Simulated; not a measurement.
# Electron–phonon scattering in CaSiNi in the AlB2 type, part 2 of 4

The plan: relax CaSiNi in the AlB2 type, check its phonons, and, if the lattice is stable, compute its Eliashberg function and ρ(T).

DFT PBE, scalar-relativistic, plane waves, PAW; PAW set soft_1.

So far. Step 2 (Rough relaxation): The largest force is now zero by symmetry and the largest stress component 0.26 GPa. Step 3 (Relaxation): The largest force is now zero by symmetry and the largest stress component 0.0080 GPa. The relaxed cell has a = 3.934, c = 4.357 Å (conventional setting).

The structure was built from a prototype and need not be the compound's stable phase.

## (4) Tight relaxation

No force is left; the cell is relaxed once more with another smearing and tight thresholds.

Contents of input.yaml:

```yaml
crystal:
  lattice:
    - [3.9340486831, -2.6167e-06, 0.0]
    - [-1.9670220754, 3.4069874076, 0.0]
    - [0.0, 0.0, 4.3572844748]
  atoms:
    - { symbol: Ca, position: [0.0, 0.0, 0.0] }
    - { symbol: Si, position: [0.3333333333, 0.6666666667, 0.5] }
    - { symbol: Ni, position: [0.6666666667, 0.3333333333, 0.5] }
kpoints:
  mp_grid: { grid: [9, 9, 6] }
hamiltonian:
  xc: pbe
  pseudopotentials: { kind: paw, paw: { folder: soft_1 } }
scf:
  occupations: { method: methfessel_paxton, width: 0.2 }
output:
  forces: true
  stress: true
  eigenvalues: true
relax:
  adjacent_minimum: "off"
  f_tol: 0.001
  max_steps: 60
  cell: { stress_tol: 0.01 }
```

Command:

```
> dft run input.yaml --threads 4 --pin off --max-ram 12288MiB --backend cpu --events-out ev --progress --plain --runs-dir out
```

Numbers of over 12 decimals in the logs are rounded to 6 here.

What it wrote:

```text
[the first part of the log is left out]
  E_vxc        = -352.616889  (∫ρ·V_xc dr)
  E_paw        = -3035.091560  (= ΣΔE_a)
  E_vpaw       = -676.073383  (= ΣTr[D̂ρ^β])
  E_aug_tail   = 0.000924  (compensation charges beyond the density's cutoff)
  E_ewald      = -2988.125571
  E_smearing   = 0.003623  (= −TS)
  E_closure    = -0.000000  (closes the sum)
  Σ components = -8293.897121   (vs F -8293.897121, Δ=0.00e0)
[...]
--- Stress (GPa, compression-positive) ---
        0.000334       0.000000      -0.000000
        0.000000       0.000334       0.000000
       -0.000000       0.000000       0.000849
  P = ⅓ Tr σ = 0.0005 GPa (0.005 kbar)
--- Band table (eV; the first three rows and the last of 48) ---
[...]
--- Relaxed structure (4 steps of the walk, 4 accepted, 1 SCFs on fresh bases) ---
[...]
cell:  # Å, volume = 58.3649 Å³
    - [3.936474, -2.618325257447484e-6, 0]
    - [-1.968235, 3.409087, 0]
    - [0, -1.0041142402360484e-19, 4.349172]
  atoms:
    - { symbol: Ca, position: [0, 0, 0] }
    - { symbol: Si, position: [0.333333, 0.666667, 0.5] }
    - { symbol: Ni, position: [0.666667, 0.333333, 0.5] }
```

The job ended after 8.1 s (4 threads of Arm Neoverse V2, shared host; peak memory 0.34 GiB).

Relaxation path:

| step | energy less that of the first step (eV) | largest force component (eV/Å) | pressure (GPa) | volume (Å³) |
| --- | --- | --- | --- | --- |
| 1 | 0.0000 | 0.0000 | 0.01 | 58.40 |
| 2 | 0.0000 | 0.0000 | 0.04 | 58.35 |
| 3 | 0.0000 | 0.0000 | -0.03 | 58.38 |
| 4 | -0.0001 | 0.0000 | 0.00 | 58.36 |
| 5 | 0.0000 | 0.0000 | 0.00 | 58.36 |

The log counts 1 steps on a newly chosen plane-wave basis, not all of them marked here; energy and pressure can jump at such steps.

| conventional cell, symmetrised | before | after | change |
| --- | --- | --- | --- |
| a (Å) | 3.934 | 3.936 | +0.1 % |
| b (Å) | 3.934 | 3.936 | +0.1 % |
| c (Å) | 4.357 | 4.349 | -0.2 % |
| volume (Å³/atom) | 19.47 | 19.45 | -0.1 % |

Final coordinates:

```xyz
3
Lattice="3.9365 0.0000 0.0000 -1.9682 3.4091 0.0000 0.0000 0.0000 4.3492" Properties=species:S:1:pos:R:3 pbc="T T T"
Ca    0.0000    0.0000    0.0000
Si    0.0000    2.2727    2.1746
Ni    1.9682    1.1364    2.1746
```

This step gave:

- pressure: 5.06e-4 GPa
- volume per atom: 19.45 Å³/atom

The largest force is now zero by symmetry and the largest stress component 8.5e-4 GPa, small enough for phonons.

## (5) Lattice stability: q 2×2×2, k 4×4×4

Couplings are defined for a stable lattice alone, so phonons come first.

Contents of input.yaml:

```yaml
crystal:
  lattice:
    - [3.9364736359, -2.6183e-06, 0.0]
    - [-1.9682345504, 3.4090874792, 0.0]
    - [0.0, 0.0, 4.3491720847]
  atoms:
    - { symbol: Ca, position: [0.0, 0.0, 0.0] }
    - { symbol: Si, position: [0.3333333333, 0.6666666667, 0.5] }
    - { symbol: Ni, position: [0.6666666667, 0.3333333333, 0.5] }
kpoints:
  mp_grid: { grid: [4, 4, 4] }
hamiltonian:
  xc: pbe
  pseudopotentials: { kind: paw, paw: { folder: soft_1 } }
scf:
  occupations: { method: methfessel_paxton, width: 0.2 }
output:
  eigenvalues: true
phonons:
  method: dfpt
  qmesh: [2, 2, 2]
  temperatures: { t_max: 1000, t_step: 50 }
  qpath:
    path:
      - [[0.0, 0.0, 0.0], [0.5, 0.0, 0.0], [0.33333333, 0.33333333, 0.0], [0.0, 0.0, 0.0], [0.0, 0.0, 0.5], [0.5, 0.0, 0.5], [0.33333333, 0.33333333, 0.5], [0.0, 0.0, 0.5]]
      - [[0.5, 0.0, 0.5], [0.5, 0.0, 0.0]]
      - [[0.33333333, 0.33333333, 0.5], [0.33333333, 0.33333333, 0.0]]
    npoints: 10
```

What it wrote:

```text
Warning: phonons: the dynamical matrix that this run interpolates holds no multipole term above the dipole-dipole one, and a site of this crystal is no centre of inversion, so its interpolated transverse optical and acoustic branches and sound speeds can stay off near Gamma, and the density of states and the thermodynamics with them. What a run solves at a wave vector of phonons.qpoints, Gamma apart, where the deck admits one, is free of this, and under fd what a larger phonons.supercell samples
[...]
Crystal: 3 atoms, lattice volume = 58.365 Å³
Basis set: ecut = 420 eV, 1143 PW (Γ), exchange–correlation on 54×54×60 points (8 copies of the dense FFT grid, shifted against one another)
Bands: 20, of which v1, the nominal top of the filled ones, is band 16 counted from 1 (15 counted from 0)
Symmetry: 12 space group operations
k-points: 12 of 64 (time reversal used)
[...]
SCF iter   1: F=—  HF=-8294.325050 eV  |F-HF|=—  |Δ(HF+E_count)|=         —  Δρ=7.85e-2  dr2=2.58e0  ethr=3.10e-3  ⟨swp⟩=5.9  Hψ=1225  notcnv=0
[...]
SCF iter  13: F=-8293.895379 eV  HF=-8293.895379 eV  |F-HF|=1.82e-12  |Δ(HF+E_count)|=  1.82e-12  S|Δr|=    0.00e0  Δρ=1.06e-7  dr2=4.18e-12  ethr=1.00e-12  ⟨swp⟩=6.4  Hψ=1035  notcnv=0
SCF 1 converged in 13 iterations: F = -8293.895379 eV  dr2 = 4.18e-12
[...]
SCF iter   8: F=-8293.895379 eV  HF=-8293.895379 eV  |F-HF|=3.64e-12  |Δ(HF+E_count)|=  3.64e-12  S|Δr|=    0.00e0  Δρ=1.45e-7  dr2=6.77e-12  ethr=1.00e-12  ⟨swp⟩=2.0  Hψ=634  notcnv=0
SCF 2 converged in 8 iterations: F = -8293.895379 eV  dr2 = 6.77e-12
phonons: the bands overlap, so this run is a metal and interpolates without the dipole-dipole term. If the crystal is really an insulator or semiconductor, its LO-TO splitting is missing
NSCF: frozen V_eff on 12 k-points
[...]
DFPT response loops at q = (0, 0, 0) (fractional): preconditioner auto → Kerker (q_TF=auto, 2.468 Å⁻¹) (partly filled bands, converged f_vac=0.000); β = 1.00, the filter's whole step (`scf.mixing.beta` (0.50) is not read by the response loops under this deck's `scf.mixing.preconditioner`; to damp them name `kerker` or `kerker_dos`, under which they read `scf.mixing.beta`, and type it under 1.00, their step now; both keys bind the ground state too); Broyden in place of MSR1
[...]
SCF converged after 13 iterations
Stability not checked: this state was not tested for a lower state beside it, because cold or Methfessel-Paxton smearing, or corrected tetrahedra, fill the levels in a way that the test cannot read (fill_not_monotonic; see scf.lower_state_search)
Free energy (F): -8293.895379 eV
[...]
Internal energy: -8293.880420 eV  (E = F + TS)
E sigma→0 (E₀):  -8293.891640 eV
Entropy (-TS):   -0.014959 eV (-4.986 meV/atom)
Fermi energy:    8.969409 eV
[...]
--- Band table (eV; the first three rows and the last of 12) ---
  k-point 0: bands = [... 12 lower, 7.5421, 7.5421, 8.3657, 10.6452, 10.8294, 10.8294, 13.3183, 13.5062]
  k-point 1: bands = [... 12 lower, 7.4958, 7.4958, 7.8071, 11.2178, 11.2178, 11.9104, 12.7836, 12.7836]
  k-point 2: bands = [... 12 lower, 7.4441, 7.4441, 7.7548, 12.1773, 12.1773, 12.4470, 12.4470, 12.5008]
  k-point 11: bands = [... 12 lower, 7.2624, 7.2845, 7.7613, 8.3319, 8.5532, 9.8577, 13.7478, 14.0537]
--- Phonons (Γ-DFPT): 6 representative perturbations + reference (Σ response iterations 20) ---
  ASR residual: 1.117e-4 → 0.000e0 eV/Å²; symmetrization residual: 9.273e-7 eV/Å²
  ASR residual per site (eV/Å²): 7.43e-6 2.55e-5 1.12e-4
  Γ frequencies (cm⁻¹): 0.00 0.00 0.00 156.98 156.98 164.41 247.13 323.53 323.53
--- Phonons (arbitrary-q DFPT): 4 irreducible q on the 2×2×2 mesh ---
  q = [0.0000, 0.0000, 0.0000] (star 1, of the zone-centre solve; hermiticity 2.31e-7, symmetrization 4.81e-8): -0.00 -0.00 0.00 156.98 156.98 164.41 247.13 323.53 323.53
  q = [0.0000, 0.0000, -0.5000] (star 1, 6 solved perturbations in 126 linear systems a pass and spin channel, the states on 30 of 64 k-point pairs; hermiticity 3.60e-7, symmetrization 1.80e-7): 89.14 89.14 122.98 129.76 129.76 149.36 186.83 319.73 319.73
[...]
sum rule: each row above includes the acoustic sum rule's correction from the zone centre's row sums; it moved no ω² by more than (0.72 cm⁻¹)²
  mesh force constants: q→R imaginary residual 1.40e-17; ASR residual 1.117e-4 → 0.000e0 eV/Å²; symmetrization residual 1.066e-14 eV/Å²
  interpolated dispersion: 93 rows × 9 modes
  density of states and harmonic sums: on the 18×18×14 q-mesh, interpolated from the force constants of a 2×2×2 supercell (no non-analytic term)
  largest difference from the sums on the solved wave vectors: F 7.65e-2 eV, S 1.09e-4 and C_V 3.23e-5 eV/K
  zero-point energy: 0.103052 eV/cell   skipped modes (ω ≤ 0): 3   left out of the sums: 7.35e-5 of the cell's modes: C_V's classical limit lies that fraction below 3 k_B per atom; for a crystal, a wire or a layer, F and S can be off by more, and a phonons.interpolated_qmesh denser along its periods is the remedy for the sampling
```

Run time: 31 s. Hardware: 4 threads; peak memory 0.45 GiB; 1.9 min of CPU time.

In the SCF lines HF is the Harris–Foulkes energy and dr2 the Hartree energy of the density residual, in eV; the loop may stop once dr2 is under the threshold and the program's other checks hold. Hψ counts applications of the Hamiltonian.

Numbers from this step:

| Item | Value |
| --- | --- |
| zero point energy | 0.1031 eV/cell |
| share of imaginary modes in the plain interpolation between solved wavevectors | 0 |
| highest frequency, solved or plainly interpolated | 358.4 cm⁻¹ |
| Debye temperature (second moment) | 378 K |

Solved on the 2×2×2 mesh alone; all other wavevectors are interpolated. The phonon branches at the labelled points (cm⁻¹):

| point | branch 1 | branch 2 | branch 3 | branch 4 | branch 5 | branch 6 | branch 7 | branch 8 | branch 9 |
| --- | --- | --- | --- | --- | --- | --- | --- | --- | --- |
| Γ | 0 | 0 | 0 | 157 | 157 | 164 | 247 | 324 | 324 |
| halfway | 80 | 81 | 139 | 150 | 152 | 159 | 225 | 322 | 333 |
| M | 107 | 108 | 150 | 153 | 158 | 193 | 201 | 320 | 341 |
| halfway | 106 | 108 | 151 | 156 | 163 | 189 | 204 | 315 | 346 |
| K | 104 | 108 | 158 | 161 | 162 | 182 | 208 | 311 | 350 |
| halfway | 89 | 90 | 146 | 149 | 157 | 162 | 219 | 320 | 337 |
| Γ | 0 | 0 | 0 | 157 | 157 | 164 | 247 | 324 | 324 |
| halfway | 56 | 56 | 81 | 147 | 147 | 155 | 223 | 322 | 322 |
| A | 89 | 89 | 123 | 130 | 130 | 149 | 187 | 320 | 320 |
| halfway | 104 | 104 | 120 | 135 | 141 | 169 | 190 | 325 | 328 |
| L | 84 | 118 | 123 | 144 | 151 | 179 | 204 | 335 | 336 |
| halfway | 81 | 107 | 117 | 149 | 161 | 190 | 201 | 318 | 352 |
| H | 78 | 101 | 112 | 151 | 170 | 198 | 199 | 311 | 358 |
| halfway | 100 | 103 | 129 | 130 | 148 | 176 | 192 | 320 | 336 |
| A | 89 | 89 | 123 | 130 | 130 | 149 | 187 | 320 | 320 |
| jump to L | 84 | 118 | 123 | 144 | 151 | 179 | 204 | 335 | 336 |
| halfway | 96 | 113 | 136 | 150 | 158 | 179 | 204 | 328 | 338 |
| M | 107 | 108 | 150 | 153 | 158 | 193 | 201 | 320 | 341 |
| jump to H | 78 | 101 | 112 | 151 | 170 | 198 | 199 | 311 | 358 |
| halfway | 92 | 104 | 137 | 156 | 164 | 189 | 206 | 311 | 354 |
| K | 104 | 108 | 158 | 161 | 162 | 182 | 208 | 311 | 350 |

The phonon branches as a text plot (rows in cm⁻¹):

```
    351 |         *****                   ******            *****
    336 |   ******     ****           ****      ***   ******
    321 |**********   *****************   **   *******  ****
    306 |          ***                      ***             *****
    291 |
    276 |
    261 |
    246 |**                ***
    231 |  **            **   *
    217 |    *          *      *
    202 |     **********        *      **********     ***********
    187 |     * *******          ******   **   *******   *** ****
    172 |              *    *        *****  **** **   ***   **
    157 |***********************  ***   ******* *  **************
    142 |   ***       ***      *** *********   ****** * ***   *
    127 |                *       **********     ********     *
    112 |      ********         *  ** **********  *** ******* ***
     97 |    **    ****** *        *****    *********   **  *****
     82 |  **           **     * **     ********     ***    **
     67 | *               *     *
     52 |  *              *   **
     37 |**                * **
     22 |*                 * *
      7 |                   *
         Γ      M   K       Γ     A      L   H      A|L   M|H   K
```

Lowest modes at the softest wavevector of the mesh. The modes at q = (0.500, 0.000, 0.500) (shares of kinetic energy by element, %):

| mode | frequency (cm⁻¹) | Ca % | Si % | Ni % |
| --- | --- | --- | --- | --- |
| 1 | 84.1 | 1 | 1 | 98 |
| 2 | 117.7 | 0 | 25 | 75 |
| 3 | 123.0 | 38 | 62 | 0 |
| 4 | 144.3 | 96 | 4 | 0 |
| 5 | 151.1 | 100 | 0 | 0 |
| 6 | 178.8 | 0 | 9 | 91 |

Displacements in mode 1 (84.1 cm⁻¹), the largest set to 1, in the home cell:
```
Ca1 -0.11 -0.06  0.00
Si2  0.00  0.00  0.13
Ni3  0.00  0.00 -1.00
```

Displacements in mode 3 (123.0 cm⁻¹), the largest set to 1, in the home cell:
```
Ca1 -0.57 -0.33  0.00
Si2  0.00  0.00 -1.00
Ni3  0.00  0.00 -0.01
```

Among the solved wavevectors the lowest mode, translations apart, is 84.1 cm⁻¹, so these are real on this k mesh.

[end of part 2 of 4]

[Logs are printed without paths, hosts, clocks, repeated set-up lines and the standing remarks that a program may print on its own settings, such as how far it seeks lower states.]

[Hosts, paths, dates, database ids (printed as entryN), source tags and the programs' standing remarks are cut or masked in the printed files.]
